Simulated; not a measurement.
# Ca chain started as a zigzag: period, moment and channels by functional

Aim: how far do the period, the moment and the conductance of the Ca chain started as a zigzag depend on the functional, the datasets and spin-orbit coupling, and at what cost?

Method: DFT PBE, plane waves, PAW; relaxation of a chain's period, in the first sound run; inputs show where later runs differ.

In doubt: warnings of the run leave room for a lower electronic state, so energies may not be the lowest and differences between runs may mislead.

## 1. The starting structure

The cell holds 2 atoms: 2 Ca. Cell: a = 13.500 Å, b = 12.000 Å, c = 5.905 Å, α = 90.0°, β = 90.0°, γ = 90.0°. Vacuum lies along a and b. The structure's axis is c.

## 2. Relaxing the period, level PBE, cutoff 420 eV

Band widths follow the bond lengths, so the chain is relaxed first. The atoms and the third cell vector are free; the box across stays fixed as vacuum. Moments are seeded so that a magnetic state can form if it lies lower. A Fermi-Dirac smearing is set since the result may be a metal. The pressure printed is a third of the stress's trace over the whole box, vacuum included; only the stress along the axis is relaxed.

input.yaml

```yaml
crystal:
  lattice:
    - [13.5, 0.0, 0.0]
    - [0.0, 12.0, 0.0]
    - [0.0, 0.0, 5.905153501]
  atoms:
    - { symbol: Ca, position: [0.441855078, 0.5, 0.0], spin: 0.5 }
    - { symbol: Ca, position: [0.558144922, 0.5, 0.5], spin: 0.5 }
magnetization:
  spin_polarized: true
kpoints:
  mp_grid: { grid: [1, 1, 14] }
scf:
  occupations: { method: fermi_dirac, width: 0.05 }
hamiltonian:
  xc: pbe
relax:
  cell: { fix: [a, b, alpha, beta, gamma] }
  max_steps: 60
```

Launch:

```sh
$ dft run input.yaml --threads 8 --pin off --max-ram 16384MiB --backend cpu --events-out ev --progress --plain --runs-dir out
```

Numbers of over 12 decimals in the logs are rounded to 6 here.

What it wrote:

```text
Engine: dft, x86_64-unknown-linux-gnu
Pseudopotentials: kind: paw
Pseudopotential: Ca, paw, valence charge 10, recommended cutoff 420 eV (normal), Ca.paw
Functional definition: PBE
  parameter kappa = 0.804
  parameter beta = 0.066725
  exchange = pbe_x(kappa = kappa, mu = beta*pi^2/3)
  correlation = pbe_c(beta = beta)
Crystal: 2 atoms, lattice volume = 956.635 Å³
Basis set: ecut = 420 eV, 18663 PW (Γ), exchange–correlation on 192×162×80 points (8 copies of the dense FFT grid, shifted against one another)
Bands: 15, of which v1, the nominal top of the filled ones, is band 10 counted from 1 (9 counted from 0)
Symmetry: 8 space group operations
Space group: Pmma (ITA 51), of the structure as read, at distance tolerance 9.9e-5 Å
Magnetic group: BNS 51.289 (UNI 387), of the structure as read, at distance tolerance 9.9e-5 Å
k-points: 8 of 14
Non-local potential: Ca, projectors of the file, l = 0: 3, l = 1: 2, l = 2: 2
PAW form: soft (Blöchl's): semilocal exchange-correlation on the pseudo side does not see the compensation charge
PAW one-centre angular grid: Ca, 110 points (default); XC on 64 Gauss nodes
Initial density: superposition of atomic densities (neutral atoms: chi_scale 0, normalization atom)
Starting moments: Σ|m| = 1 μB on 2 of 2 sites
Initial wavefunctions: pseudopotential atomic-orbital guess
Functional: x = pbe(κ = 0.804, μ = 0.219515), c = pbe(β = 0.066725)
SCF iter   1: F=—  HF=-3630.706186 eV  |F-HF|=—  |Δ(HF+E_count)|=         —  Δρ=6.90e-3 (↑4.92e-3 ↓6.90e-3)  dr2=2.38e0  dr2_m=1.67e-1  M=0.581 μB ∫|m|=0.584 μB  β_m=0.30  ethr=3.10e-3  ⟨swp⟩=12.4  Hψ=2278  notcnv=0
preconditioner: auto → LDOS  [metal: Δε(μ)=0.028 eV  Ē_g=1.692 eV  σ=0.050 eV  W_gap=0.13  n_scr=48 (ndim 8)  ℏωp=2.4 eV  f_vac=0.717  D(μ)=6.00/eV (n_scr^D=14)]
spin=Collinear: LDOS preconditioning applied to the charge; magnetization (m = ρ↑ − ρ↓) channel mixes plain (no charge-response kernel on spin).
SCF iter   2: F=—  HF=-3630.487670 eV  |F-HF|=—  |Δ(HF+E_count)|=   2.19e-1  Δρ=5.00e-3 (↑3.67e-3 ↓5.00e-3)  dr2=1.30e0  dr2_m=9.08e-2  M=0.575 μB ∫|m|=0.580 μB  β_m=0.30  ethr=3.10e-3  ⟨swp⟩=2.0  Hψ=391  notcnv=0
SCF iter   3: F=—  HF=-3630.218437 eV  |F-HF|=—  |Δ(HF+E_count)|=   2.69e-1  Δρ=3.12e-3 (↑3.12e-3 ↓2.74e-3)  dr2=4.18e-2  dr2_m=6.78e-2  M=0.310 μB ∫|m|=0.337 μB  β_m=0.30  ethr=3.10e-3  ⟨swp⟩=2.8  Hψ=382  notcnv=0
SCF iter   4: F=—  HF=-3630.273553 eV  |F-HF|=—  |Δ(HF+E_count)|=   5.51e-2  Δρ=2.06e-3 (↑1.90e-3 ↓2.06e-3)  dr2=3.44e-2  dr2_m=3.21e-2  M=0.363 μB ∫|m|=0.388 μB  β_m=0.30  ethr=2.09e-4  ⟨swp⟩=3.3  Hψ=459  notcnv=0
SCF iter   5: F=—  HF=-3630.288387 eV  |F-HF|=—  |Δ(HF+E_count)|=   1.48e-2  Δρ=1.47e-3 (↑1.43e-3 ↓1.47e-3)  dr2=4.36e-3  dr2_m=1.77e-2  M=0.331 μB ∫|m|=0.364 μB  β_m=0.30  ethr=1.72e-4  ⟨swp⟩=2.6  Hψ=356  notcnv=0
SCF iter   6: F=—  HF=-3630.295466 eV  |F-HF|=—  |Δ(HF+E_count)|=   7.08e-3  Δρ=1.06e-3 (↑1.02e-3 ↓1.06e-3)  dr2=5.88e-4  dr2_m=9.38e-3  M=0.318 μB ∫|m|=0.356 μB  β_m=0.30  ethr=2.18e-5  ⟨swp⟩=3.1  Hψ=465  notcnv=0
SCF iter   7: F=—  HF=-3630.297995 eV  |F-HF|=—  |Δ(HF+E_count)|=   2.53e-3  Δρ=7.72e-4 (↑7.34e-4 ↓7.72e-4)  dr2=1.61e-4  dr2_m=4.91e-3  M=0.314 μB ∫|m|=0.356 μB  β_m=0.30  ethr=2.94e-6  ⟨swp⟩=2.1  Hψ=308  notcnv=0
Mixer restart at iter 7: flushing history
spin-set hold released at iteration 7 (site moments contracting): the magnetisation degrees of freedom join the quasi-Newton model from the next iteration; the mixer history was flushed
SCF iter   8: F=—  HF=-3630.299711 eV  |F-HF|=—  |Δ(HF+E_count)|=   1.72e-3  Δρ=5.52e-4 (↑5.35e-4 ↓5.52e-4)  dr2=9.66e-5  dr2_m=2.56e-3  M=0.316 μB ∫|m|=0.361 μB  β_m=0.65  ethr=8.04e-7  ⟨swp⟩=2.5  Hψ=391  notcnv=0
SCF iter   9: F=—  HF=-3630.302452 eV  |F-HF|=—  |Δ(HF+E_count)|=   2.74e-3  Δρ=7.98e-5 (↑7.98e-5 ↓6.18e-5)  dr2=2.83e-5  dr2_m=4.25e-5  M=0.344 μB ∫|m|=0.401 μB  β_m=0.82  ethr=4.83e-7  ⟨swp⟩=3.0  Hψ=516  notcnv=0
SCF iter  10: F=—  HF=-3630.303051 eV  |F-HF|=—  |Δ(HF+E_count)|=   5.99e-4  Δρ=9.45e-5 (↑9.45e-5 ↓6.65e-5)  dr2=7.53e-5  dr2_m=5.40e-5  M=0.377 μB ∫|m|=0.436 μB  β_m=0.82  ethr=1.42e-7  ⟨swp⟩=3.1  Hψ=442  notcnv=0
SCF iter  11: F=—  HF=-3630.303658 eV  |F-HF|=—  |Δ(HF+E_count)|=   6.07e-4  Δρ=1.08e-4 (↑1.08e-4 ↓7.31e-5)  dr2=1.34e-4  dr2_m=6.73e-5  M=0.412 μB ∫|m|=0.472 μB  β_m=0.91  ethr=1.42e-7  ⟨swp⟩=3.1  Hψ=422  notcnv=0
SCF iter  12: F=-3630.306533 eV  HF=-3630.305940 eV  |F-HF|=5.94e-4  |Δ(HF+E_count)|=   2.28e-3  Δρ=1.38e-4 (↑1.38e-4 ↓8.88e-5)  dr2=3.18e-4  dr2_m=1.01e-4  M=0.525 μB ∫|m|=0.588 μB  β_m=0.91  ethr=1.42e-7  ⟨swp⟩=3.9  Hψ=546  notcnv=0
SCF iter  13: F=-3630.309525 eV  HF=-3630.309352 eV  |F-HF|=1.72e-4  |Δ(HF+E_count)|=   3.41e-3  Δρ=1.07e-4 (↑1.07e-4 ↓6.36e-5)  dr2=3.63e-4  dr2_m=4.86e-5  M=0.687 μB ∫|m|=0.755 μB  β_m=0.96  ethr=1.42e-7  ⟨swp⟩=4.2  Hψ=602  notcnv=0
SCF iter  14: F=-3630.306917 eV  HF=-3630.306211 eV  |F-HF|=7.05e-4  |Δ(HF+E_count)|=   3.14e-3  Δρ=1.13e-4 (↑1.13e-4 ↓9.92e-5)  dr2=5.00e-5  dr2_m=9.55e-5  M=0.551 μB ∫|m|=0.611 μB  β_m=0.96  ethr=1.42e-7  ⟨swp⟩=4.1  Hψ=589  notcnv=0  recentre
SCF iter  15: F=-3630.308843 eV  HF=-3630.307551 eV  |F-HF|=1.29e-3  |Δ(HF+E_count)|=   1.34e-3  Δρ=1.77e-4 (↑1.77e-4 ↓1.69e-4)  dr2=3.65e-4  dr2_m=2.35e-4  M=0.863 μB ∫|m|=0.945 μB  β_m=0.96  ethr=1.42e-7  ⟨swp⟩=5.2  Hψ=801  notcnv=0  recentre
SCF iter  16: F=-3630.310197 eV  HF=-3630.310171 eV  |F-HF|=2.58e-5  |Δ(HF+E_count)|=   2.62e-3  Δρ=2.48e-5 (↑2.48e-5 ↓2.01e-5)  dr2=8.07e-6  dr2_m=3.95e-6  M=0.753 μB ∫|m|=0.825 μB  β_m=0.98  ethr=1.42e-7  ⟨swp⟩=5.1  Hψ=769  notcnv=0
SCF iter  17: F=-3630.310228 eV  HF=-3630.310220 eV  |F-HF|=7.92e-6  |Δ(HF+E_count)|=   4.90e-5  Δρ=1.78e-5 (↑1.78e-5 ↓1.51e-5)  dr2=5.81e-6  dr2_m=2.00e-6  M=0.784 μB ∫|m|=0.859 μB  β_m=0.90  ethr=4.04e-8  ⟨swp⟩=3.6  Hψ=523  notcnv=0
SCF iter  18: F=-3630.310236 eV  HF=-3630.310231 eV  |F-HF|=4.80e-6  |Δ(HF+E_count)|=   1.07e-5  Δρ=1.30e-5 (↑1.30e-5 ↓1.04e-5)  dr2=2.49e-6  dr2_m=1.08e-6  M=0.781 μB ∫|m|=0.856 μB  β_m=0.95  ethr=2.90e-8  ⟨swp⟩=2.2  Hψ=317  notcnv=0
SCF iter  19: F=-3630.310244 eV  HF=-3630.310244 eV  |F-HF|=6.19e-8  |Δ(HF+E_count)|=   1.35e-5  Δρ=1.99e-6 (↑1.99e-6 ↓1.57e-6)  dr2=5.60e-8  dr2_m=2.43e-8  M=0.774 μB ∫|m|=0.847 μB  β_m=0.97  ethr=5.00e-10  ⟨swp⟩=3.9  Hψ=1107  notcnv=0
SCF iter  20: F=-3630.310245 eV  HF=-3630.310245 eV  |F-HF|=1.57e-9  |Δ(HF+E_count)|=   2.15e-7  Δρ=2.80e-7 (↑2.80e-7 ↓2.78e-7)  dr2=3.49e-10  dr2_m=6.45e-10  M=0.773 μB ∫|m|=0.846 μB  β_m=0.99  ethr=2.80e-10  ⟨swp⟩=5.1  Hψ=713  notcnv=0
[...]
relax step  11: F+E_penalty+E_count = -3631.42561092 eV  Δ(F+E_penalty+E_count) = -7.744e-2 eV  max|allowed force component| = 1.128e-1 eV/Å  Δτ_max = 0.0265 Å  P = -0.068 GPa  Ω = 641.163 Å³  energy of the carried Pulay correction = +1.407e-3 eV  fix = [a, b, alpha, beta, gamma]  reactions: a -0.071, b +0.000 GPa  (15 SCF iters, dr2 threshold 2.00e-7 eV, accepted)
relax step  12: F+E_penalty+E_count = -3631.37094764 eV  Δ(F+E_penalty+E_count) = +5.466e-2 eV  max|allowed force component| = 5.003e-1 eV/Å  Δτ_max = 0.1938 Å  P = +0.142 GPa  Ω = 633.124 Å³  energy of the carried Pulay correction = +1.451e-3 eV  fix = [a, b, alpha, beta, gamma]  (20 SCF iters, rejected (line search))
relax step  13: F+E_penalty+E_count = -3631.43370345 eV  Δ(F+E_penalty+E_count) = -8.093e-3 eV  max|allowed force component| = 5.167e-2 eV/Å  Δτ_max = 0.0205 Å  P = +0.019 GPa  Ω = 618.825 Å³  energy of the carried Pulay correction = +1.528e-3 eV  fix = [a, b, alpha, beta, gamma]  reactions: a -0.023, b +0.003 GPa  (20 SCF iters, accepted)
relax step  14: F+E_penalty+E_count = -3631.43694721 eV  Δ(F+E_penalty+E_count) = -3.244e-3 eV  max|allowed force component| = 1.177e-2 eV/Å  Δτ_max = 0.0307 Å  P = +0.008 GPa  Ω = 628.345 Å³  energy of the carried Pulay correction = +1.476e-3 eV  fix = [a, b, alpha, beta, gamma]  reactions: a +0.028, b +0.002 GPa  (14 SCF iters, accepted)
relax step  15: F+E_penalty+E_count = -3631.43703216 eV  Δ(F+E_penalty+E_count) = -8.495e-5 eV  max|allowed force component| = 7.099e-4 eV/Å  Δτ_max = 0.0054 Å  P = +0.007 GPa  Ω = 627.504 Å³  energy of the carried Pulay correction = +1.481e-3 eV  fix = [a, b, alpha, beta, gamma]  reactions: a +0.019, b +0.002 GPa  (11 SCF iters, accepted)
Basis set: ecut = 420 eV, 12281 PW (Γ), exchange–correlation on 192×162×54 points (8 copies of the dense FFT grid, shifted against one another)
Initial wavefunctions: pseudopotential atomic-orbital guess (no wavefunctions were taken with the density)
iter 1 solved again at ethr=6.72e-7 eV; its pass at ethr=3.10e-3 eV (dr2=1.34e-4 eV) is discarded
SCF iter   1: F=—  HF=-3631.436565 eV  |F-HF|=—  |Δ(HF+E_count)|=         —  Δρ=2.77e-5 (↑2.77e-5 ↓2.77e-5)  dr2=2.26e-6  dr2_m=9.93e-12  M=0.000 μB ∫|m|=0.000 μB  β_m=0.30  ethr=6.72e-7  ⟨swp⟩=4.6  Hψ=2806  notcnv=0
preconditioner: auto → LDOS  [metal: Δε(μ)=0.012 eV  Ē_g=1.947 eV  σ=0.050 eV  W_gap=0.06  n_scr=30 (ndim 8)  ℏωp=3.0 eV  f_vac=0.670  D(μ)=5.95/eV (n_scr^D=20)]
spin=Collinear: LDOS preconditioning applied to the charge; magnetization (m = ρ↑ − ρ↓) channel mixes plain (no charge-response kernel on spin).
SCF iter   2: F=—  HF=-3631.436549 eV  |F-HF|=—  |Δ(HF+E_count)|=   1.62e-5  Δρ=1.92e-5 (↑1.92e-5 ↓1.92e-5)  dr2=1.05e-6  dr2_m=9.26e-12  M=0.000 μB ∫|m|=0.000 μB  β_m=0.62  ethr=1.13e-8  ⟨swp⟩=2.2  Hψ=332  notcnv=0
SCF iter   3: F=—  HF=-3631.436550 eV  |F-HF|=—  |Δ(HF+E_count)|=   1.57e-6  Δρ=8.96e-7 (↑8.96e-7 ↓8.83e-7)  dr2=1.05e-8  dr2_m=9.99e-12  M=-0.000 μB ∫|m|=0.000 μB  β_m=0.73  ethr=5.27e-9  ⟨swp⟩=2.8  Hψ=388  notcnv=0
SCF iter   4: F=—  HF=-3631.436550 eV  |F-HF|=—  |Δ(HF+E_count)|=   4.58e-9  Δρ=1.57e-7 (↑1.32e-7 ↓1.57e-7)  dr2=3.88e-10  dr2_m=2.00e-11  M=-0.000 μB ∫|m|=0.000 μB  β_m=0.72  ethr=5.24e-11  ⟨swp⟩=3.4  Hψ=454  notcnv=0
SCF iter   5: F=—  HF=-3631.436550 eV  |F-HF|=—  |Δ(HF+E_count)|=   1.96e-9  Δρ=1.13e-7 (↑8.67e-8 ↓1.13e-7)  dr2=1.87e-10  dr2_m=4.59e-11  M=-0.000 μB ∫|m|=0.000 μB  β_m=0.86  ethr=1.94e-12  ⟨swp⟩=2.0  Hψ=387  notcnv=0
SCF iter   6: F=—  HF=-3631.436550 eV  |F-HF|=—  |Δ(HF+E_count)|=   1.16e-9  Δρ=1.63e-7 (↑1.49e-7 ↓1.63e-7)  dr2=3.04e-11  dr2_m=1.37e-10  M=-0.000 μB ∫|m|=0.000 μB  β_m=0.93  ethr=1.00e-12  ⟨swp⟩=3.0  Hψ=422  notcnv=0
SCF iter   7: F=—  HF=-3631.436550 eV  |F-HF|=—  |Δ(HF+E_count)|=   2.85e-9  Δρ=2.60e-7 (↑2.52e-7 ↓2.60e-7)  dr2=7.14e-12  dr2_m=3.77e-10  M=-0.000 μB ∫|m|=0.000 μB  β_m=0.97  ethr=1.00e-12  ⟨swp⟩=7.4  Hψ=1036  notcnv=0  recentre
SCF iter   8: F=—  HF=-3631.436550 eV  |F-HF|=—  |Δ(HF+E_count)|=   2.02e-9  Δρ=1.94e-7 (↑1.85e-7 ↓1.94e-7)  dr2=7.39e-12  dr2_m=2.06e-10  M=-0.000 μB ∫|m|=0.000 μB  β_m=0.98  ethr=1.00e-12  ⟨swp⟩=7.0  Hψ=996  notcnv=0
SCF iter   9: F=-3631.436550 eV  HF=-3631.436550 eV  |F-HF|=1.55e-11  |Δ(HF+E_count)|=   2.42e-9  Δρ=2.08e-8 (↑1.91e-8 ↓2.08e-8)  dr2=2.88e-12  dr2_m=1.83e-12  M=-0.000 μB ∫|m|=0.000 μB  ethr=1.00e-12  ⟨swp⟩=7.5  Hψ=1046  notcnv=0
the starting moments were not kept: the SCF closed with an absolute magnetisation of 3.1e-5 μB, where they sum to 1 μB in size (2 sites). That is at most 0.1 of that sum.
SCF 16 converged in 9 iterations: F = -3631.436550 eV  dr2 = 2.88e-12
relax step  16: F+E_penalty+E_count = -3631.43655037 eV  Δ(F+E_penalty+E_count) = +4.818e-4 eV  max|allowed force component| = 7.708e-4 eV/Å  Δτ_max = 0.0000 Å  P = +0.006 GPa  Ω = 627.504 Å³  fix = [a, b, alpha, beta, gamma]  reactions: a +0.018, b +0.002 GPa  stress off target by 1.87e-3 GPa on what of the cell is left free  SCF on the basis re-selected at this cell (its energy is not comparable with the rows above)  (9 SCF iters)
basis re-selected at this cell: Δ(F+E_penalty+E_count) = +4.818e-4 eV, ΔP = -0.001 GPa vs the last step (what re-selecting the basis moved, of the pressure what is left beyond the Pulay correction that the steps carried, after the strain that the cell walked since its last selection, with what the two solves' SCF thresholds leave and, on support functions, any second-order correction that the steps lacked; it is no measure of the basis error at this ecutwfc). The dense FFT grid was sized anew with the basis: this SCF ran on 96×81×27 points, the steps before it on 96×81×40, so part of this shift can come from that change (see relax.cell in the input reference). [rest of the remark cut]
SCF converged after 9 iterations
Magnetization: -0.0000 μB (10.0000 up, 10.0000 down)
Absolute magnetization: 0.0000 μB (∫|ρ↑−ρ↓|, with the PAW one-centre terms)
Spin contamination: 0.0000 ħ² per cell (⟨S²⟩ above its minimum at these occupations)
Per-site moments (μB) at R_I (Å): [(-2.4545004159085808e-6, 1.533177), (-2.4545004158866075e-6, 1.533177)]
Free energy (F): -3631.436550 eV
Harris-Foulkes:  -3631.436550 eV  (|F-HF|=1.55e-11)
Internal energy: -3631.392813 eV  (E = F + TS)
E sigma→0 (E₀):  -3631.414682 eV
Entropy (-TS):   -0.043737 eV (-21.868 meV/atom)
Fermi energy:    -1.398731 eV
--- Per-component energies (eV) ---
  E_band       = -495.531645
  E_kinetic    = 547.576512
  E_local      = -3832.134991  (includes V_loc(G=0)·N_el)
  E_nonlocal   = 127.579847
  E_hartree    = 1562.705637
  E_xc         = -269.037938
  E_vxc        = -335.070820  (∫ρ·V_xc dr)
  E_paw        = -1716.363775  (= ΣΔE_a)
  E_vpaw       = -128.893527  (= ΣTr[D̂ρ^β])
  E_aug_tail   = -0.000012  (compensation charges beyond the density's cutoff)
  E_ewald      = -51.718094
  E_smearing   = -0.043737  (= −TS)
  E_closure    = 0.000000  (closes the sum)
  Σ components = -3631.436550   (vs F -3631.436550, Δ=0.00e0)
--- Forces (eV/Å), atoms counted from 1 ---
  atom   1  Ca     0.00077079     0.00000000     0.00000000
  atom   2  Ca    -0.00077079     0.00000000     0.00000000
  max |Σ_I F_I| component: 0.00e0 eV/Å
--- Stress (GPa, compression-positive) ---
        0.018233       0.000000       0.000000
        0.000000       0.001912       0.000000
        0.000000       0.000000      -0.001868
  P = ⅓ Tr σ = 0.0061 GPa (0.061 kbar)
--- Relaxed structure (15 steps of the walk, 14 accepted, 1 SCFs on fresh bases) ---
  F+E_penalty+E_count = -3631.43655037 eV   max|allowed force component| = 7.708e-4 eV/Å   (the final SCF, on the basis selected at the relaxed cell)
  cell:  # Å, volume = 627.5039 Å³
    - [13.5, 0.0, 0.0]
    - [0.0, 12.0, 0.0]
    - [0.0, 0.0, 3.873481]
  atoms:
    - { symbol: Ca, position: [0.382507, 0.5, 0.0] }
    - { symbol: Ca, position: [0.617493, 0.5, 0.500000] }
```

It took 37 s on 8 threads of Intel Xeon 6975P-C (Granite Rapids), shared host; peak memory 1.3 GiB.

Step by step:

| step | energy less that of the first step (eV) | largest force component (eV/Å) | pressure (GPa) | volume (Å³) |
| --- | --- | --- | --- | --- |
| 1 | 0.0000 | 0.7073 | 0.21 | 956.63 |
| 2 | -0.2201 | 0.5402 | 0.12 | 957.61 |
| 3 | -0.3601 | 0.1923 | 0.00 | 955.29 |
| 4 | -0.4007 | 0.0198 | -0.06 | 942.10 |
| 5 | -0.4765 | 0.0355 | -0.11 | 894.27 |
| 6 | -0.5198 | 0.1353 | -0.16 | 866.85 |
| 7 | -0.6259 | 0.1797 | -0.20 | 820.77 |
| 8 | -0.7498 | 0.2193 | -0.22 | 774.61 |
| 9 | -0.8814 | 0.2517 | -0.24 | 728.43 |
| 10 | -1.0379 | 0.1810 | -0.17 | 681.83 |
| 11 | -1.1154 | 0.1128 | -0.07 | 641.16 |
| 12 | -1.0607 | 0.5003 | 0.14 | 633.12 |
| 13 | -1.1235 | 0.0517 | 0.02 | 618.83 |
| 14 | -1.1267 | 0.0118 | 0.01 | 628.35 |
| 15 | -1.1268 | 0.0007 | 0.01 | 627.50 |
| 16* | -1.1263 | 0.0008 | 0.01 | 627.50 |

Relaxation steps marked * repeat the geometry before them on a plane-wave basis chosen anew for their cell, so energy and pressure can jump there. Relaxation step 12 was tried and not accepted.

The run keeps the 8 symmetry operations that it works with, so distortions that break them were not tested.

| cell as run | before | after | change |
| --- | --- | --- | --- |
| c (Å) | 5.905 | 3.873 | -34.4 % |

The atoms that moved most (Å, along periodic axes as changes of fractional coordinates times the final cell, across vacuum about the mean position):

| atom | dx | dy | dz | length |
| --- | --- | --- | --- | --- |
| Ca1 | -0.801 | 0.000 | 0.000 | 0.801 |
| Ca2 | 0.801 | 0.000 | 0.000 | 0.801 |

Final coordinates:

```cif
data_structure
_symmetry_space_group_name_H-M 'P 1'
_symmetry_Int_Tables_number 1
_cell_length_a 13.5000
_cell_length_b 12.0000
_cell_length_c 3.8735
_cell_angle_alpha 90.000
_cell_angle_beta 90.000
_cell_angle_gamma 90.000
_cell_volume 627.50
loop_
_atom_site_label
_atom_site_type_symbol
_atom_site_fract_x
_atom_site_fract_y
_atom_site_fract_z
_atom_site_occupancy
Ca1 Ca 0.38251 0.50000 0.00000 1
Ca2 Ca 0.61749 0.50000 0.50000 1
```

Numbers from this step:

```yaml
energy_at_zero_smearing: -3631.4147 eV
cell_length_along_the_wire: 3.873 Å
```

The cell's length comes to 3.873 Å with no moment. That is -34 % against the start, more than a small adjustment.

The cell shrank by 34.4 % in its periodic edges. First to last step the energy falls by 1.126 eV, across changes of basis; the largest move, 0.80 Å, is that of Ca1 and 1 other atom alike.

(Continued in part 2 of 3.)

[Logs are printed without paths, hosts, clocks, repeated set-up lines and the standing remarks that a program may print on its own settings, such as how far it seeks lower states.]

[Hosts, paths, dates, database ids (printed as entryN), source tags and the programs' standing remarks are cut or masked in the printed files.]
